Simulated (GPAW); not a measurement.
**As K-edge XANES of zinc-blende (GaAs)₁₋ₓ(InAs)ₓ at x = 0.75**

What does the As K edge look like in zinc-blende (GaAs)₁₋ₓ(InAs)ₓ at x = 0.75?

Main program and level: GPAW 26.7.0; X-ray absorption from dipole matrix elements to empty bands, plane-wave PAW PBE.

## 1. Set-up

The cell holds 16 atoms: 6 In, 8 As and 2 Ga. Cell: a = 8.424 Å, b = 8.424 Å, c = 8.424 Å, α = 60.0°, β = 60.0°, γ = 60.0°. 16-atom zinc-blende cell, 6 of 8 Ga sites taken by In at random, lattice constants typed for the ends and interpolated (Vegard).

## 2. Relaxation

The cell was built by hand, so its atoms are relaxed first: near-edge features follow bond lengths closely.

File relax.py:

```python
import numpy as np
from ase import Atoms
from ase.parallel import parprint, paropen
from gpaw import GPAW, PW, FermiDirac, Mixer, MixerDif, setup_paths
from ase.optimize import BFGS

atoms = Atoms('InAsInAsGaAsInAsInAsInAsGaAsInAs',
    cell=[[0, 5.95675, 5.95675],
     [5.95675, 0, 5.95675],
     [5.95675, 5.95675, 0]],
    scaled_positions=[[0.002321, 0.997947, 0.001946],
     [0.124107, 0.127381, 0.12505],
     [0.001313, 0.002186, 0.500179],
     [0.125733, 0.125009, 0.623118],
     [0.000875, 0.499439, 0.004266],
     [0.123122, 0.627881, 0.125458],
     [0.996076, 0.497463, 0.497843],
     [0.12856, 0.622247, 0.624621],
     [0.50284, 0.999007, 0.999205],
     [0.626248, 0.127866, 0.123501],
     [0.498417, 0.00134, 0.501108],
     [0.62393, 0.128011, 0.622315],
     [0.500156, 0.49729, 0.999354],
     [0.626331, 0.626668, 0.128023],
     [0.50225, 0.500106, 0.503604],
     [0.622631, 0.628755, 0.624253]],
    pbc=True)
atoms.calc = GPAW(legacy_gpaw=True, mode=PW(400, force_complex_dtype=True), xc='PBE', setups={},
    kpts={'size': (3, 3, 3), 'gamma': True}, occupations=FermiDirac(0.08),
    charge=0, mixer=Mixer(0.1, 5, 50), maxiter=150,
    convergence={'density': 0.0001, 'eigenstates': 1e-6}, txt='relax.txt')
steps = []
opt = BFGS(atoms, logfile='-')
opt.attach(lambda: steps.append([atoms.get_potential_energy(), float(np.linalg.norm(atoms.get_forces(), axis=1).max())]))
done = opt.run(fmax=0.05, steps=30)
out = dict(done=bool(done), steps=steps, frac=atoms.get_scaled_positions().tolist())
import json
with paropen('out.json', 'w') as f:
    json.dump(out, f)
```

On the command line:

```bash
OMP_NUM_THREADS=1 mpirun -n 4 gpaw python relax.py
```

Numbers of over 12 decimals in the logs are rounded to 6 here.

The program printed:

```text
Input parameters:
  convergence: {density: 0.0001,
                eigenstates: 1e-06}
  kpts: {gamma: True,
         size: (3, 3, 3)}
  maxiter: 150
  mixer: {backend: pulay,
          beta: 0.1,
          method: separate,
          nmaxold: 5,
          weight: 50}
  mode: {ecut: 400.0,
         force_complex_dtype: True,
         name: pw}
  occupations: {fixmagmom: False,
                name: fermi-dirac,
[...]
Forces in eV/Ang:
[...]
14 In   -0.01309   -0.01624    0.01884
 15 As   -0.02956    0.00396   -0.00936
Step     Time          Energy          fmax
BFGS:    0 04:51:44      -62.279707        1.423329
BFGS:    1 04:52:26      -62.403209        1.170998
BFGS:    2 04:53:17      -62.699880        0.288638
BFGS:    3 04:53:48      -62.704928        0.252273
BFGS:    4 04:54:29      -62.714104        0.057321
BFGS:    5 04:55:00      -62.714930        0.041261
[key lines of the parts left out:]
Converged after 6 iterations.
Dipole moment: (-26.161707, -28.965856, -23.657095) |e|*Ang
Free energy:    -62.714930
Fermi level: 4.94409
```

The job ended after 4.7 min (4 MPI ranks of Arm Neoverse V1, shared host; peak memory 0.38 GiB).

In 5 steps the energy fell by 435 meV (energies extrapolated to zero smearing) and the largest force to 0.041 eV/Å. Atom 14 (As; the text counts from 1, the script from 0) is among those that moved most, by 0.13 Å.

## 3. The field without a hole

The ground state comes first: it tells whether the system has a gap, which decides how the excited electron is treated.

File scf.py:

```python
import numpy as np
from ase import Atoms
from ase.parallel import parprint, paropen
from gpaw import GPAW, PW, FermiDirac, Mixer, MixerDif, setup_paths
from gpaw.test import gen
setup_paths.insert(0, '.')
gen('As', name='nch1s', xcname='PBE', corehole=(1, 0, 0), write_xml=True)
from gpaw.mpi import world
world.barrier()

atoms = Atoms('InAsInAsGaAsInAsInAsInAsGaAsInAs',
    cell=[[0, 5.95675, 5.95675],
     [5.95675, 0, 5.95675],
     [5.95675, 5.95675, 0]],
    scaled_positions=[[0.0010934, 0.9998043, 0.0020303],
     [0.1215385, 0.1403241, 0.1205746],
     [0.0017947, 0.9975526, 0.4996502],
     [0.1245739, 0.1247396, 0.6253118],
     [0.0003858, 0.5010681, 0.0000296],
     [0.1348036, 0.6164861, 0.1158989],
     [0.9984423, 0.5009796, 0.4990357],
     [0.1198718, 0.6187354, 0.6398098],
     [0.5013155, 0.9990799, 0.0006085],
     [0.6213372, 0.1402151, 0.1192368],
     [0.500175, 0.0021073, 0.4981163],
     [0.6259425, 0.1258092, 0.6242747],
     [0.5004234, 0.5005965, 0.0012133],
     [0.6347115, 0.6158734, 0.1170337],
     [0.4996767, 0.5022991, 0.5005162],
     [0.618857, 0.6228367, 0.6405368]],
    pbc=True)
atoms.calc = calc = GPAW(legacy_gpaw=True, mode=PW(400, force_complex_dtype=True), xc='PBE', setups={1: 'nch1s'},
    kpts={'size': (3, 3, 3), 'gamma': True}, occupations=FermiDirac(0.05),
    charge=0, mixer=Mixer(0.1, 5, 50), maxiter=150,
    convergence={'density': 0.0001, 'eigenstates': 1e-6}, txt='scf.txt')
energy = atoms.get_potential_energy() + calc.get_reference_energy()
ef = calc.get_fermi_level()
out = dict(energy=energy, fermi=ef, forces=atoms.get_forces().tolist())
parprint(f'all-electron energy {energy:.4f} eV, Fermi level {ef:.4f} eV')
ev = np.array([[calc.get_eigenvalues(k, s) for k in range(len(calc.get_ibz_k_points()))] for s in range(calc.get_number_of_spins())])
out['homo'], out['lumo'], out['counts'] = ev[ev < ef].max(), ev[ev > ef].min(), sorted(set((ev < ef).sum((0, 2)).tolist()))
out['filled'] = (ev[:, 0] < ef).sum(1).tolist()
import json
with paropen('out.json', 'w') as f:
    json.dump(out, f)
```

On the command line:

```bash
OMP_NUM_THREADS=1 mpirun -n 4 gpaw python scf.py
```

The program printed:

```text
Input parameters:
  convergence: {density: 0.0001,
                eigenstates: 1e-06}
  kpts: {gamma: True,
         size: (3, 3, 3)}
  maxiter: 150
  mixer: {backend: pulay,
          beta: 0.1,
          method: separate,
          nmaxold: 5,
          weight: 50}
  mode: {ecut: 400.0,
         force_complex_dtype: True,
         name: pw}
  occupations: {fixmagmom: False,
                name: fermi-dirac,
                width: 0.05}
  setups: {1: nch1s}
  xc: PBE

Initialize ...

[... PAW data sets ...]

Reference energy: -1557645.650630  # eV

Spin-paired calculation

[... convergence settings ...]
Symmetries present (total): 1
  [... symmetry matrices ...]

27 k-points: 3 x 3 x 3 Monkhorst-Pack grid
14 k-points in the irreducible part of the Brillouin zone
       k-points in crystal coordinates                weights
   0:     0.00000000    0.00000000    0.00000000          1/27
   1:     0.00000000    0.00000000    0.33333333          2/27
   2:     0.00000000    0.33333333   -0.33333333          2/27
   3:     0.00000000    0.33333333    0.00000000          2/27
   4:     0.00000000    0.33333333    0.33333333          2/27
   5:     0.33333333   -0.33333333   -0.33333333          2/27
   6:     0.33333333   -0.33333333    0.00000000          2/27
   7:     0.33333333   -0.33333333    0.33333333          2/27
   8:     0.33333333    0.00000000   -0.33333333          2/27
   9:     0.33333333    0.00000000    0.00000000          2/27
          ...
  13:     0.33333333    0.33333333    0.33333333          2/27

Wave functions: Plane wave expansion
  Cutoff energy: 400.000 eV
  Number of coefficients (min, max): 7668, 7727
  Pulay-stress correction: 0.000000 eV/Ang^3 (de/decut=0.000000)
  Using FFTW library
  Wavefunction extrapolation:
    Improved wavefunction reuse through dual PAW basis

Occupation numbers: Fermi-Dirac:
  width: 0.0500  # eV

Eigensolver
   Davidson(niter=2)

Densities:
  Coarse grid: 40*40*40 grid
  Fine grid: 80*80*80 grid
  Total Charge: 0.000000

Density mixing:
  Method: separate
  Backend: pulay
  Linear mixing parameter: 0.1
  old densities: 5
  Width of damping distribution: 1.1
  Damping of long wavelength oscillations: 50

[... Hamiltonian set-up ...]
Number of atoms: 16
Number of atomic orbitals: 94
Number of bands in calculation: 79
Number of valence electrons: 124
Bands to converge: occupied

... initialized

Initializing position-dependent things.

Density initialized from atomic densities
Creating initial wave functions:
  79 bands from LCAO basis set

                        In

                           As
                    In
                 As
                      In
                   As
             Ga            In
          As             As
              In  In
               As

           Ga    As
        As

Atomic positions and initial magnetic moments

Positions:
   0 In     5.967678    0.018607    5.962097    ( 0.0000,  0.0000,  0.0000)
   1 As     1.554108    1.442207    1.559850    ( 0.0000,  0.0000,  0.0000)
   2 In     8.918463    2.986982    5.952862    ( 0.0000,  0.0000,  0.0000)
   3 As     4.467869    4.466882    1.485098    ( 0.0000,  0.0000,  0.0000)
   4 Ga     2.984914    0.002474    2.987036    ( 0.0000,  0.0000,  0.0000)
   5 As     4.362634    1.493372    4.475245    ( 0.0000,  0.0000,  0.0000)
   6 In     5.956841    8.920102    8.931681    ( 0.0000,  0.0000,  0.0000)
[...]
13 As     4.365744    4.477958    7.449422    ( 0.0000,  0.0000,  0.0000)
  14 In     5.973520    5.957899    5.968519    ( 0.0000,  0.0000,  0.0000)
  15 As     7.525600    7.501894    7.396459    ( 0.0000,  0.0000,  0.0000)

Unit cell:
           periodic     x           y           z      points  spacing
  1. axis:    yes    0.000000    5.956750    5.956750    40     0.1720
  2. axis:    yes    5.956750    0.000000    5.956750    40     0.1720
  3. axis:    yes    5.956750    5.956750    0.000000    40     0.1720

  Lengths:   8.424117   8.424117   8.424117
  Angles:   60.000000  60.000000  60.000000

Effective grid spacing dv^(1/3) = 0.1876

iter:   1   -64.220364
iter:   2   -63.617976   -2.13  -1.11
iter:   3   -62.740233   -1.71  -1.17
iter:   4   -62.721819   -3.02  -1.54
iter:   5   -62.732674c  -2.82  -1.70
iter:   6   -62.709472c  -3.18  -2.24
iter:   7   -62.705458c  -4.15  -2.45
iter:   8   -62.705925c  -4.73  -2.84
iter:   9   -62.705262c  -4.67  -2.96
iter:  10   -62.705177c  -6.07c -3.39
iter:  11   -62.705185c  -5.99  -3.49
iter:  12   -62.705174c  -6.55c -3.62
iter:  13   -62.705176c  -6.79c -3.85
iter:  14   -62.705175c  -7.86c -4.33c

Converged after 14 iterations.

Dipole moment: (-26.164143, -28.965893, -23.660212) |e|*Ang

Energy contributions relative to reference atoms: (reference = -1557645.650630)

Kinetic:       +213.821875
Potential:     -195.264605
External:        +0.000000
XC:             -83.198243
Entropy (-ST):   -0.007439
Local:           +1.939518
SIC:             +0.000000
--------------------------
Free energy:    -62.708894
Extrapolated:   -62.705175

Showing only first 2 kpts
 Kpt  Band  Eigenvalues  Occupancy
  0    60      4.84945    1.49360
  0    61      4.85397    1.45865
  0    62      4.89423    1.09272
  0    63      5.65685    0.00000

  1    60      4.56161    1.99786
  1    61      4.57715    1.99708
  1    62      5.70626    0.00000
  1    63      6.35976    0.00000

Fermi level: 4.90353

No gap
No difference between direct/indirect transitions

Forces in eV/Ang:
  0 In   -0.02024    0.01349   -0.01568
  1 As   -0.01416   -0.00629   -0.00244
  2 In   -0.01665   -0.01246    0.00102
  3 As    0.03270    0.01338   -0.00194
  4 Ga    0.03522    0.01145   -0.01152
  5 As    0.00951   -0.00707   -0.00354
  6 In   -0.00181   -0.01851    0.02498
[...]
13 As    0.01423    0.00407    0.00542
 14 In   -0.01187   -0.01883    0.02387
 15 As   -0.02708    0.00070   -0.00981
Scalar-relativistic atomic PBE calculation for As (Arsenic, Z=33)
Core hole in 1s state (1s occupation: 2.0)
600 radial gridpoints.
|------------------------------------------------|
|------------------------------------------------|
[... the atom generator's iteration count ...]

Energy contributions:
-------------------------
Kinetic:    +2302.762658
XC:           -83.595879
Potential:  -4479.359419
-------------------------
Total:      -2260.192640

state      eigenvalue         ekin         rmax
-----------------------------------------------
1s^2.0 :  -430.411635   551.249601        0.030
2s^2.0 :   -54.613586   106.674080        0.170
2p^6.0 :   -47.910665   103.785672        0.136
3s^2.0 :    -6.990179    24.693859        0.522
3p^6.0 :    -4.913004    22.195959        0.521
3d^10.0:    -1.493755    17.032069        0.477
4s^2.0 :    -0.532368     3.019714        1.617
4p^3.0 :    -0.190938     1.759224        1.985
-----------------------------------------------
(units: Bohr and Hartree)

Generating PAW setup
Kinetic energy of the core from tauc = 2318.288972328952
Cutoffs:
rc(s)=2.000
rc(p)=2.000
rc(d)=2.000
rc(vbar)=1.800
rc(comp)=2.000
rc(nct)=2.000

Kinetic energy of the core states: 2291.445558
Charge: 0.0
Core electrons: 28.0
Valence electrons: 5.0
Pseudo-core charge: 1.207321
Shape function alpha=2.500
Pseudo-electron charge 6.663542
state    eigenvalue         norm
--------------------------------
4s(2) :    -0.532368     1.194216
*s    :     0.467632
4p(3) :    -0.190938     1.022597
*p    :     0.809062
*d    :     0.000000
--------------------------------

Diagonalizing with gridspacing h=0.050

state   all-electron     PAW
-------------------------------
4s:      -0.532368    -0.532674
4p:      -0.190938    -0.191179
*d:                    0.035724
*f:                    0.070513
-------------------------------
all-electron energy -1557708.3558 eV, Fermi level 4.9035 eV
```

The job ended after 79 s (4 MPI ranks; peak memory 0.37 GiB).

The mesh shows no gap, so the system is treated as a metal and the core electron is put at the Fermi level (neutral cell).

## 4. Reference energy of the cell

The photon energy needs a difference of total energies, so the cell and mesh of the coming hole run are first run without a hole.

scf.py: that of step 3 with these lines changed.

```diff
@@ -32,3 +32,3 @@
 atoms.calc = calc = GPAW(legacy_gpaw=True, mode=PW(400, force_complex_dtype=True), xc='PBE', setups={1: 'nch1s'},
-    kpts={'size': (3, 3, 3), 'gamma': True}, occupations=FermiDirac(0.05),
+    kpts={'size': (3, 3, 3), 'gamma': True}, occupations=FermiDirac(0.1),
     charge=0, mixer=Mixer(0.1, 5, 50), maxiter=150,
```

The program printed:

```text
Input parameters:
  convergence: {density: 0.0001,
                eigenstates: 1e-06}
  kpts: {gamma: True,
         size: (3, 3, 3)}
  maxiter: 150
  mixer: {backend: pulay,
          beta: 0.1,
          method: separate,
          nmaxold: 5,
          weight: 50}
  mode: {ecut: 400.0,
         force_complex_dtype: True,
         name: pw}
  occupations: {fixmagmom: False,
                name: fermi-dirac,
[...]
4s(2) :    -0.532368     1.194216
*s    :     0.467632
4p(3) :    -0.190938     1.022597
*p    :     0.809062
*d    :     0.000000
--------------------------------

Diagonalizing with gridspacing h=0.050

state   all-electron     PAW
-------------------------------
4s:      -0.532368    -0.532674
4p:      -0.190938    -0.191179
*d:                    0.035724
*f:                    0.070513
-------------------------------
all-electron energy -1557708.3571 eV, Fermi level 4.9848 eV
[key lines of the parts left out:]
Converged after 14 iterations.
Dipole moment: (-26.161761, -28.964852, -23.658761) |e|*Ang
Free energy:    -62.718585
Fermi level: 4.98478
```

Wall time 78 s (4 MPI ranks); peak memory 0.37 GiB.

Reference energy: -1557708.357 eV with the cores included.

(Part 1 of 3 ends here.)

[Banner, clock and machine lines of the logs are left out without a mark of their own.]

[Logs are printed without paths, hosts, clocks, repeated set-up lines and the standing remarks that a program may print on its own settings, such as how far it seeks lower states.]

[Hosts, paths, dates, database ids (printed as entryN), source tags and the programs' standing remarks are cut or masked in the printed files.]

[Lists of maxima count a maximum above −3 eV only where it reaches 4 % of the highest in the window and stands out from its surroundings by 2 % of it (1.5 % where it reaches 55 %); shoulders and weaker maxima are passed over, and of the rest the first, up to two pre-edge ones and the few strongest are named.]
